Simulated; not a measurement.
Records of electronic-structure calculations.

## Simulated STM of Pd(110)-(3x1)-P, shortbridge site

The cell holds 16 atoms: 15 Pd and 1 P. Cell: a = 3.890 Å, b = 8.252 Å, c = 24.599 Å, α = 90.0°, β = 90.0°, γ = 90.0°. Vacuum lies along c.

```yaml
method: plane-wave DFT, PBE, built-in PAW; Tersoff-Hamann images (and 1 further level or step)
program: unnamed code
settings_of_one_run: cutoff 420 eV, 16×8×1 k-mesh, Fermi-Dirac occupations, smearing width 0.05 eV, surface Pd(110)-(3x1)-P, shortbridge site, biases (-0.3, -1, -2, 0.3, 1, 2) V, heights (2.5, 4) Å, PAW set soft 2
cost: 4 runs, 18 min in all on 4 threads of Intel Xeon Platinum 8488C (Sapphire Rapids), shared host (the runs of this entry)
notes: The program’s warnings: xc potential rough in thin density. The in-plane cell was held at the value typed in, not relaxed. Spin-orbit coupling is left out, which matters for the bands of elements this heavy.
work_function: 4.87 eV
filled_states_sample_bias_minus_0p3_v_setpoint_the_mean_density_at_4_a: corrugation 1.3 Å, highest over P
filled_states_sample_bias_minus_1_v_setpoint_the_mean_density_at_4_a: corrugation 1.3 Å, highest over P
filled_states_sample_bias_minus_2_v_setpoint_the_mean_density_at_4_a: corrugation 1.3 Å, highest over P
empty_states_sample_bias_plus_0p3_v_setpoint_the_mean_density_at_4_a: corrugation 1.1 Å, highest over P
empty_states_sample_bias_plus_1_v_setpoint_the_mean_density_at_4_a: corrugation 1.4 Å, highest over P
empty_states_sample_bias_plus_2_v_setpoint_the_mean_density_at_4_a: corrugation 1.6 Å, highest over P
```

The bright spots lie over P in the filled states and over P in the empty states, with corrugations from 1.1 to 1.6 Å. Between 3 and 5 Å the density falls as exp(−2κz) with κ from 1.10 to 1.35 Å⁻¹, so the current drops by a factor of 9.1 to 15 per ångström.

[Logs are printed without paths, hosts, clocks, repeated set-up lines and the standing remarks that a program may print on its own settings, such as how far it seeks lower states.]

[Hosts, paths, dates, database ids (printed as entryN), source tags and the programs' standing remarks are cut or masked in the printed files.]
